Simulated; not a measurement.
# linear Pd chain: how converged is the conductance?

How cheap may the settings be?

Calculated with an electronic-structure code; DFT PBE, plane waves, PAW; relaxation of a chain's period, in the first sound run; inputs show where later runs differ.

**1. Set-up**

The cell holds 1 atom: 1 Pd. Cell: a = 7.500 Å, b = 7.500 Å, c = 2.585 Å, α = 90.0°, β = 90.0°, γ = 90.0°. Vacuum lies along a and b. The structure's axis is c.

**2. Relaxation of atoms and period**

Band widths follow the bond lengths, so the chain is relaxed first. The atoms and the third cell vector are free; the box across stays fixed as vacuum. Moments are seeded so that a magnetic state can form if it lies lower. A Fermi-Dirac smearing is set since the result may be a metal. The pressure printed is a third of the stress's trace over the whole box, vacuum included; only the stress along the axis is relaxed.

input.yaml

```yaml
crystal:
  lattice:
    - [7.5, 0.0, 0.0]
    - [0.0, 7.5, 0.0]
    - [0.0, 0.0, 2.5854]
  atoms:
    - { symbol: Pd, position: [0.5, 0.5, 0.0], spin: 0.6 }
magnetization:
  spin_polarized: true
kpoints:
  mp_grid: { grid: [1, 1, 31] }
scf:
  occupations: { method: fermi_dirac, width: 0.05 }
hamiltonian:
  xc: pbe
relax:
  cell: { fix: [a, b, alpha, beta, gamma] }
  max_steps: 60
```

On the command line:

```bash
$ dft run input.yaml --threads 4 --pin off --max-ram 8192MiB --backend cpu --events-out ev --progress --plain --runs-dir out
```

Numbers of over 12 decimals in the logs are rounded to 6 here.

What it wrote:

```text
Engine: dft, x86_64-unknown-linux-gnu
Pseudopotentials: kind: paw
Pseudopotential: Pd, paw, valence charge 18, recommended cutoff 420 eV (normal), Pd.paw
Functional definition: PBE
  parameter kappa = 0.804
  parameter beta = 0.066725
  exchange = pbe_x(kappa = kappa, mu = beta*pi^2/3)
  correlation = pbe_c(beta = beta)
Crystal: 1 atoms, lattice volume = 145.429 Å³
Basis set: ecut = 420 eV, 2857 PW (Γ), exchange–correlation on 108×108×36 points (8 copies of the dense FFT grid, shifted against one another)
Bands: 14, of which v1, the nominal top of the filled ones, is band 9 counted from 1 (8 counted from 0)
Symmetry: 16 space group operations
Space group: P4/mmm (ITA 123), of the structure as read, at distance tolerance 5.3e-5 Å
Magnetic group: BNS 123.339 (UNI 999), of the structure as read, at distance tolerance 5.3e-5 Å
k-points: 16 of 31
Non-local potential: Pd, projectors of the file, l = 0: 2, l = 1: 2, l = 2: 2, l = 3: 1
PAW form: soft (Blöchl's): semilocal exchange-correlation on the pseudo side does not see the compensation charge
PAW one-centre angular grid: Pd, 590 points (default); XC on 64 Gauss nodes
Initial density: superposition of atomic densities (neutral atoms: chi_scale 0, normalization atom)
Starting moments: Σ|m| = 0.6 μB on 1 of 1 site
Initial wavefunctions: pseudopotential atomic-orbital guess
Functional: x = pbe(κ = 0.804, μ = 0.219515), c = pbe(β = 0.066725)
SCF iter   1: F=—  HF=-6971.238205 eV  |F-HF|=—  |Δ(HF+E_count)|=         —  Δρ=3.14e-2 (↑3.14e-2 ↓2.40e-2)  dr2=5.43e0  dr2_m=6.77e-2  M=0.385 μB ∫|m|=0.390 μB  β_m=0.30  ethr=3.10e-3  ⟨swp⟩=4.7  Hψ=2227  notcnv=0
preconditioner: auto → LDOS  [metal: Δε(μ)=0.059 eV  Ē_g=5.386 eV  σ=0.050 eV  W_gap=0.27  n_scr=20 (ndim 8)  ℏωp=9.7 eV  f_vac=0.746  D(μ)=2.64/eV (n_scr^D=12)]
spin=Collinear: LDOS preconditioning applied to the charge; magnetization (m = ρ↑ − ρ↓) channel mixes plain (no charge-response kernel on spin).
SCF iter   2: F=—  HF=-6970.623255 eV  |F-HF|=—  |Δ(HF+E_count)|=   6.15e-1  Δρ=1.70e-2 (↑1.70e-2 ↓1.61e-2)  dr2=1.97e0  dr2_m=2.61e-2  M=0.437 μB ∫|m|=0.441 μB  β_m=0.30  ethr=3.10e-3  ⟨swp⟩=2.3  Hψ=1023  notcnv=0  defer=8
SCF iter   3: F=—  HF=-6970.295689 eV  |F-HF|=—  |Δ(HF+E_count)|=   3.28e-1  Δρ=7.78e-3 (↑4.25e-3 ↓7.78e-3)  dr2=1.16e-1  dr2_m=1.62e-2  M=0.558 μB ∫|m|=0.558 μB  β_m=1.00  ethr=3.10e-3  ⟨swp⟩=2.2  Hψ=753  notcnv=0  defer=8
SCF iter   4: F=—  HF=-6970.314215 eV  |F-HF|=—  |Δ(HF+E_count)|=   1.85e-2  Δρ=3.92e-3 (↑1.74e-3 ↓3.92e-3)  dr2=4.83e-2  dr2_m=3.72e-3  M=0.641 μB ∫|m|=0.641 μB  β_m=1.00  ethr=6.42e-4  ⟨swp⟩=2.5  Hψ=965  notcnv=0  defer=8
SCF iter   5: F=—  HF=-6970.309803 eV  |F-HF|=—  |Δ(HF+E_count)|=   4.41e-3  Δρ=1.44e-3 (↑1.44e-3 ↓1.15e-3)  dr2=3.10e-3  dr2_m=4.27e-4  M=0.674 μB ∫|m|=0.675 μB  β_m=1.00  ethr=2.68e-4  ⟨swp⟩=2.5  Hψ=804  notcnv=0  defer=12
SCF iter   6: F=—  HF=-6970.315911 eV  |F-HF|=—  |Δ(HF+E_count)|=   6.11e-3  Δρ=3.87e-4 (↑3.87e-4 ↓3.19e-4)  dr2=1.60e-4  dr2_m=1.27e-4  M=0.691 μB ∫|m|=0.692 μB  β_m=0.30  ethr=1.72e-5  ⟨swp⟩=2.6  Hψ=782  notcnv=0  defer=12
Mixer restart at iter 6: flushing history
spin-set hold released at iteration 6 (site moments contracting): the magnetisation degrees of freedom join the quasi-Newton model from the next iteration; the mixer history was flushed
SCF iter   7: F=—  HF=-6970.317362 eV  |F-HF|=—  |Δ(HF+E_count)|=   1.45e-3  Δρ=3.47e-4 (↑3.47e-4 ↓3.21e-4)  dr2=5.80e-5  dr2_m=1.31e-4  M=0.695 μB ∫|m|=0.696 μB  β_m=0.65  ethr=8.90e-7  ⟨swp⟩=2.2  Hψ=623  notcnv=0  defer=12
SCF iter   8: F=—  HF=-6970.318908 eV  |F-HF|=—  |Δ(HF+E_count)|=   1.55e-3  Δρ=1.44e-4 (↑1.44e-4 ↓1.37e-4)  dr2=3.16e-6  dr2_m=2.47e-5  M=0.707 μB ∫|m|=0.708 μB  β_m=0.78  ethr=3.22e-7  ⟨swp⟩=2.0  Hψ=877  notcnv=0  defer=12
SCF iter   9: F=—  HF=-6970.318814 eV  |F-HF|=—  |Δ(HF+E_count)|=   9.39e-5  Δρ=9.66e-5 (↑3.21e-5 ↓9.66e-5)  dr2=1.49e-5  dr2_m=3.91e-6  M=0.709 μB ∫|m|=0.710 μB  β_m=0.76  ethr=1.76e-8  ⟨swp⟩=2.0  Hψ=856  notcnv=0  defer=12
SCF iter  10: F=—  HF=-6970.318812 eV  |F-HF|=—  |Δ(HF+E_count)|=   1.42e-6  Δρ=1.24e-5 (↑6.28e-6 ↓1.24e-5)  dr2=2.00e-7  dr2_m=9.16e-8  M=0.709 μB ∫|m|=0.710 μB  β_m=0.88  ethr=1.76e-8  ⟨swp⟩=2.0  Hψ=692  notcnv=0  defer=12
SCF iter  11: F=—  HF=-6970.318813 eV  |F-HF|=—  |Δ(HF+E_count)|=   3.24e-7  Δρ=5.33e-6 (↑3.36e-6 ↓5.33e-6)  dr2=3.14e-8  dr2_m=1.69e-8  M=0.709 μB ∫|m|=0.710 μB  β_m=0.94  ethr=5.56e-10  ⟨swp⟩=4.0  Hψ=1304  notcnv=0
SCF iter  12: F=-6970.318813 eV  HF=-6970.318813 eV  |F-HF|=1.25e-9  |Δ(HF+E_count)|=   4.60e-8  Δρ=1.05e-6 (↑5.23e-7 ↓1.05e-6)  dr2=2.06e-9  dr2_m=4.41e-10  M=0.709 μB ∫|m|=0.710 μB  ethr=1.74e-10  ⟨swp⟩=3.7  Hψ=1181  notcnv=0
SCF 1 converged in 12 iterations: F = -6970.318813 eV  dr2 = 2.06e-9
  greatest PAW one-centre occupation: 1.000 electrons in one spin orbital (limit 2), on the Pd atom at site 0 (counted from 0), in its partial waves of l = 0
relax step   1: F+E_penalty+E_count = -6970.31881275 eV  Δ(F+E_penalty+E_count) = +0.000e0 eV  max|allowed force component| = 0.000e0 eV/Å  Δτ_max = 0.0000 Å  P = -0.748 GPa  Ω = 145.429 Å³  fix = [a, b, alpha, beta, gamma]  reactions: a -0.120, b -0.120 GPa  (12 SCF iters, dr2 threshold 1.00e-7 eV, accepted)
Crystal: 1 atoms, lattice volume = 140.523 Å³
Basis set: ecut = 420 eV, 2753 PW (Γ), exchange–correlation on 108×108×36 points (8 copies of the dense FFT grid, shifted against one another)
Initial density: handed on by an earlier stage of this run
Starting moments: Σ|m| = 0.6 μB on 1 of 1 site; this step starts from the density that it was given
Initial wavefunctions: those handed on with the density
iter 1 solved again at ethr=1.40e-4 eV; its pass at ethr=3.10e-3 eV (dr2=2.52e-2 eV) is discarded
SCF iter   1: F=—  HF=-6970.370180 eV  |F-HF|=—  |Δ(HF+E_count)|=         —  Δρ=2.03e-3 (↑1.64e-3 ↓2.03e-3)  dr2=2.48e-2  dr2_m=1.09e-4  M=0.703 μB ∫|m|=0.703 μB  β_m=0.30  ethr=1.40e-4  ⟨swp⟩=1.0  Hψ=2798  notcnv=0
preconditioner: auto → LDOS  [metal: Δε(μ)=0.019 eV  Ē_g=6.900 eV  σ=0.050 eV  W_gap=0.09  n_scr=20 (ndim 8)  ℏωp=9.9 eV  f_vac=0.724  D(μ)=2.15/eV (n_scr^D=8)]
spin=Collinear: LDOS preconditioning applied to the charge; magnetization (m = ρ↑ − ρ↓) channel mixes plain (no charge-response kernel on spin).
SCF iter   2: F=—  HF=-6970.367258 eV  |F-HF|=—  |Δ(HF+E_count)|=   2.92e-3  Δρ=1.20e-3 (↑8.66e-4 ↓1.20e-3)  dr2=8.44e-3  dr2_m=6.08e-5  M=0.702 μB ∫|m|=0.702 μB  β_m=0.48  ethr=1.38e-4  ⟨swp⟩=2.0  Hψ=576  notcnv=0
[...]
SCF iter   5: F=—  HF=-6970.377584 eV  |F-HF|=—  |Δ(HF+E_count)|=   7.25e-4  Δρ=9.29e-4 (↑9.29e-4 ↓7.97e-4)  dr2=3.47e-5  dr2_m=9.24e-4  M=0.445 μB ∫|m|=0.445 μB  β_m=0.19  ethr=5.55e-7  ⟨swp⟩=2.2  Hψ=818  notcnv=0
SCF iter   6: F=—  HF=-6970.378361 eV  |F-HF|=—  |Δ(HF+E_count)|=   7.77e-4  Δρ=7.08e-4 (↑7.08e-4 ↓6.90e-4)  dr2=1.70e-6  dr2_m=6.07e-4  M=0.393 μB ∫|m|=0.393 μB  β_m=0.22  ethr=1.93e-7  ⟨swp⟩=2.0  Hψ=896  notcnv=0
SCF iter   7: F=—  HF=-6970.378794 eV  |F-HF|=—  |Δ(HF+E_count)|=   4.33e-4  Δρ=4.81e-4 (↑4.81e-4 ↓4.17e-4)  dr2=7.23e-5  dr2_m=2.02e-4  M=0.341 μB ∫|m|=0.342 μB  β_m=0.66  ethr=9.43e-9  ⟨swp⟩=3.5  Hψ=1219  notcnv=0
SCF iter   8: F=—  HF=-6970.379080 eV  |F-HF|=—  |Δ(HF+E_count)|=   2.86e-4  Δρ=3.67e-4 (↑3.67e-4 ↓2.67e-4)  dr2=8.63e-5  dr2_m=2.24e-5  M=0.169 μB ∫|m|=0.170 μB  β_m=0.83  ethr=9.43e-9  ⟨swp⟩=3.8  Hψ=1266  notcnv=0
SCF iter   9: F=—  HF=-6970.379175 eV  |F-HF|=—  |Δ(HF+E_count)|=   9.52e-5  Δρ=1.63e-4 (↑9.24e-5 ↓1.63e-4)  dr2=9.23e-6  dr2_m=1.96e-5  M=0.205 μB ∫|m|=0.206 μB  β_m=0.81  ethr=9.43e-9  ⟨swp⟩=3.0  Hψ=1068  notcnv=0
SCF iter  10: F=—  HF=-6970.379252 eV  |F-HF|=—  |Δ(HF+E_count)|=   7.70e-5  Δρ=1.18e-4 (↑5.72e-5 ↓1.18e-4)  dr2=5.89e-6  dr2_m=8.58e-6  M=0.241 μB ∫|m|=0.242 μB  β_m=0.91  ethr=9.43e-9  ⟨swp⟩=3.2  Hψ=976  notcnv=0
SCF iter  11: F=—  HF=-6970.379276 eV  |F-HF|=—  |Δ(HF+E_count)|=   2.40e-5  Δρ=3.11e-5 (↑4.38e-6 ↓3.11e-5)  dr2=8.22e-7  dr2_m=3.22e-7  M=0.267 μB ∫|m|=0.267 μB  β_m=0.95  ethr=9.43e-9  ⟨swp⟩=2.9  Hψ=838  notcnv=0
SCF iter  12: F=—  HF=-6970.379275 eV  |F-HF|=—  |Δ(HF+E_count)|=   7.48e-7  Δρ=2.23e-5 (↑1.91e-5 ↓2.23e-5)  dr2=2.59e-8  dr2_m=5.24e-7  M=0.275 μB ∫|m|=0.276 μB  β_m=0.98  ethr=5.56e-10  ⟨swp⟩=3.0  Hψ=1751  notcnv=0
iter 13 did not close the SCF: its close was put off for a magnetic moment that had not settled (scf_convergence_deferred on its scf_iter line)
SCF iter  13: F=-6970.379276 eV  HF=-6970.379276 eV  |F-HF|=6.17e-9  |Δ(HF+E_count)|=   1.13e-6  Δρ=3.68e-6 (↑3.68e-6 ↓3.63e-6)  dr2=6.47e-10  dr2_m=1.64e-8  M=0.271 μB ∫|m|=0.271 μB  β_m=0.99  ethr=1.44e-10  ⟨swp⟩=4.6  Hψ=1422  notcnv=0
SCF iter  14: F=-6970.379276 eV  HF=-6970.379276 eV  |F-HF|=4.73e-11  |Δ(HF+E_count)|=   3.67e-8  Δρ=3.24e-7 (↑3.16e-7 ↓3.24e-7)  dr2=1.54e-11  dr2_m=1.18e-10  M=0.270 μB ∫|m|=0.270 μB  ethr=3.59e-12  ⟨swp⟩=1.0  Hψ=1572  notcnv=0
SCF 3 converged in 14 iterations: F = -6970.379276 eV  dr2 = 1.54e-11
relax step   3: F+E_penalty+E_count = -6970.37927649 eV  Δ(F+E_penalty+E_count) = -1.341e-2 eV  max|allowed force component| = 0.000e0 eV/Å  Δτ_max = 0.0000 Å  P = -0.080 GPa  Ω = 136.010 Å³  energy of the carried Pulay correction = +7.956e-4 eV  fix = [a, b, alpha, beta, gamma]  reactions: a -0.134, b -0.134 GPa  (14 SCF iters, dr2 threshold 1.00e-7 eV, accepted)
Initial wavefunctions: pseudopotential atomic-orbital guess (no wavefunctions were taken with the density)
iter 1 solved again at ethr=1.46e-7 eV; its pass at ethr=3.10e-3 eV (dr2=2.64e-5 eV) is discarded
SCF iter   1: F=—  HF=-6970.378176 eV  |F-HF|=—  |Δ(HF+E_count)|=         —  Δρ=7.22e-5 (↑7.22e-5 ↓6.56e-5)  dr2=4.30e-6  dr2_m=2.19e-8  M=0.270 μB ∫|m|=0.270 μB  β_m=0.30  ethr=1.46e-7  ⟨swp⟩=3.2  Hψ=3702  notcnv=0
preconditioner: auto → LDOS  [metal: Δε(μ)=0.119 eV  Ē_g=7.272 eV  σ=0.050 eV  W_gap=0.46  n_scr=20 (ndim 8)  ℏωp=10.1 eV  f_vac=0.721  D(μ)=2.68/eV (n_scr^D=20)]
spin=Collinear: LDOS preconditioning applied to the charge; magnetization (m = ρ↑ − ρ↓) channel mixes plain (no charge-response kernel on spin).
SCF iter   2: F=—  HF=-6970.378178 eV  |F-HF|=—  |Δ(HF+E_count)|=   2.19e-6  Δρ=4.89e-5 (↑4.89e-5 ↓4.32e-5)  dr2=1.92e-6  dr2_m=1.98e-8  M=0.270 μB ∫|m|=0.270 μB  β_m=0.54  ethr=2.39e-8  ⟨swp⟩=2.1  Hψ=681  notcnv=0
SCF iter   3: F=—  HF=-6970.378177 eV  |F-HF|=—  |Δ(HF+E_count)|=   7.75e-7  Δρ=9.17e-6 (↑9.17e-6 ↓8.05e-6)  dr2=7.21e-8  dr2_m=1.82e-9  M=0.270 μB ∫|m|=0.270 μB  β_m=0.60  ethr=1.06e-8  ⟨swp⟩=2.7  Hψ=749  notcnv=0
SCF iter   4: F=—  HF=-6970.378178 eV  |F-HF|=—  |Δ(HF+E_count)|=   1.69e-7  Δρ=1.57e-6 (↑1.57e-6 ↓1.50e-6)  dr2=7.09e-9  dr2_m=3.02e-10  M=0.270 μB ∫|m|=0.270 μB  β_m=0.78  ethr=4.00e-10  ⟨swp⟩=2.7  Hψ=764  notcnv=0
SCF iter   5: F=—  HF=-6970.378178 eV  |F-HF|=—  |Δ(HF+E_count)|=   2.75e-8  Δρ=3.78e-7 (↑3.78e-7 ↓2.00e-7)  dr2=4.15e-10  dr2_m=5.08e-11  M=0.270 μB ∫|m|=0.270 μB  β_m=0.85  ethr=3.94e-11  ⟨swp⟩=2.1  Hψ=628  notcnv=0
SCF iter   6: F=—  HF=-6970.378178 eV  |F-HF|=—  |Δ(HF+E_count)|=   5.64e-8  Δρ=1.52e-7 (↑1.52e-7 ↓9.61e-8)  dr2=2.56e-11  dr2_m=1.22e-11  M=0.270 μB ∫|m|=0.270 μB  β_m=0.92  ethr=2.31e-12  ⟨swp⟩=2.0  Hψ=597  notcnv=0
SCF iter   7: F=-6970.378178 eV  HF=-6970.378178 eV  |F-HF|=0.00e0  |Δ(HF+E_count)|=  2.73e-11  Δρ=6.65e-8 (↑6.65e-8 ↓6.44e-8)  dr2=1.39e-12  dr2_m=4.11e-12  M=0.270 μB ∫|m|=0.270 μB  ethr=1.00e-12  ⟨swp⟩=5.0  Hψ=1627  notcnv=0
SCF 4 converged in 7 iterations: F = -6970.378178 eV  dr2 = 1.39e-12
relax step   4: F+E_penalty+E_count = -6970.37817762 eV  Δ(F+E_penalty+E_count) = +1.099e-3 eV  max|allowed force component| = 0.000e0 eV/Å  Δτ_max = 0.0000 Å  P = -0.076 GPa  Ω = 136.010 Å³  fix = [a, b, alpha, beta, gamma]  reactions: a -0.131, b -0.131 GPa  stress off target by 3.42e-2 GPa on what of the cell is left free  SCF on the basis re-selected at this cell (its energy is not comparable with the rows above)  (7 SCF iters)
basis re-selected at this cell: Δ(F+E_penalty+E_count) = +1.099e-3 eV, ΔP = +0.004 GPa vs the last step (what re-selecting the basis moved, of the pressure what is left beyond the Pulay correction that the steps carried, after the strain that the cell walked since its last selection, with what the two solves' SCF thresholds leave and, on support functions, any second-order correction that the steps lacked; it is no measure of the basis error at this ecutwfc). This SCF's stress stands 3.42e-2 GPa from its target on what of the cell is left free (relax.cell.stress_tol is 5.00e-2 GPa) and its largest allowed force component is 0.00e0 eV/Å (relax.f_tol is 1.00e-2 eV/Å): [rest of the remark cut]
SCF converged after 7 iterations
Magnetization: 0.2697 μB (9.1349 up, 8.8651 down)
Absolute magnetization: 0.2703 μB (∫|ρ↑−ρ↓|, with the PAW one-centre terms)
Spin contamination: 0.0012 ħ² per cell (⟨S²⟩ above its minimum at these occupations)
Per-site moments (μB) at R_I (Å): [(0.237014, 0.997404)]
Free energy (F): -6970.378178 eV
Harris-Foulkes:  -6970.378178 eV  (|F-HF|=0.00e0)
Internal energy: -6970.356103 eV  (E = F + TS)
E sigma→0 (E₀):  -6970.367140 eV
Entropy (-TS):   -0.022075 eV (-22.075 meV/atom)
Fermi energy:    -2.642310 eV
--- Per-component energies (eV) ---
  E_band       = -523.753813
  E_kinetic    = 514.745257
  E_local      = -5718.898387  (includes V_loc(G=0)·N_el)
  E_nonlocal   = 219.584719
  E_hartree    = 2500.481227
  E_xc         = -165.853786
  E_vxc        = -207.531551  (∫ρ·V_xc dr)
  E_paw        = -3752.208108  (= ΣΔE_a)
  E_vpaw       = -332.616467  (= ΣTr[D̂ρ^β])
  E_aug_tail   = 0.000212  (compensation charges beyond the density's cutoff)
  E_ewald      = -568.207238
  E_smearing   = -0.022075  (= −TS)
  E_closure    = -0.000000  (closes the sum)
  Σ components = -6970.378178   (vs F -6970.378178, Δ=0.00e0)
--- Forces (eV/Å), atoms counted from 1 ---
  atom   1  Pd     0.00000000    -0.00000000     0.00000000
  max |Σ_I F_I| component: 1.26e-28 eV/Å
--- Stress (GPa, compression-positive) ---
       -0.130862       0.000000       0.000000
        0.000000      -0.130862       0.000000
        0.000000       0.000000       0.034158
  P = ⅓ Tr σ = -0.0759 GPa (-0.759 kbar)
--- Relaxed structure (3 steps of the walk, 3 accepted, 1 SCFs on fresh bases) ---
  F+E_penalty+E_count = -6970.37817762 eV   max|allowed force component| = 0.000e0 eV/Å   (the final SCF, on the basis selected at the relaxed cell)
  cell:  # Å, volume = 136.0096 Å³
    - [7.5, 0.0, 0.0]
    - [0.0, 7.5, 0.0]
    - [0.0, 0.0, 2.417948]
  atoms:
    - { symbol: Pd, position: [0.5, 0.5, 0.0] }
```

It took 4.5 s on 4 threads of Intel Xeon Platinum 8375C at 2.90GHz (Ice Lake), shared host; peak memory 0.48 GiB; 15 s of CPU time.

Step by step:

```
step  energy less that of the first step (eV)  largest force component (eV/Å)  pressure (GPa)  volume (Å³)
   1                                   0.0000                          0.0000           -0.75       145.43
   2                                  -0.0471                          0.0000           -0.41       140.52
   3                                  -0.0605                          0.0000           -0.08       136.01
  4*                                  -0.0594                          0.0000           -0.08       136.01
```

Relaxation steps marked * repeat the geometry before them on a plane-wave basis chosen anew for their cell, so energy and pressure can jump there.

```
cell as run  before  after  change
      c (Å)   2.585  2.418  -6.5 %
```

Final coordinates:

```cif
data_structure
_symmetry_space_group_name_H-M 'P 1'
_symmetry_Int_Tables_number 1
_cell_length_a 7.5000
_cell_length_b 7.5000
_cell_length_c 2.4179
_cell_angle_alpha 90.000
_cell_angle_beta 90.000
_cell_angle_gamma 90.000
_cell_volume 136.01
loop_
_atom_site_label
_atom_site_type_symbol
_atom_site_fract_x
_atom_site_fract_y
_atom_site_fract_z
_atom_site_occupancy
Pd1 Pd 0.50000 0.50000 0.00000 1
```

This step gave:

```yaml
energy_at_zero_smearing: -6970.3671 eV
total_moment: 0.2697 μB
absolute_moment: 0.2703 μB
cell_length_along_the_wire: 2.418 Å
```

Site moment by atom:

```
atom  site moment (μB)
 Pd1             0.237
```

The cell's length comes to 2.418 Å with an absolute moment of 0.27 μB a cell.

[end of part 1 of 5]

[Logs are printed without paths, hosts, clocks, repeated set-up lines and the standing remarks that a program may print on its own settings, such as how far it seeks lower states.]

[Hosts, paths, dates, database ids (printed as entryN), source tags and the programs' standing remarks are cut or masked in the printed files.]
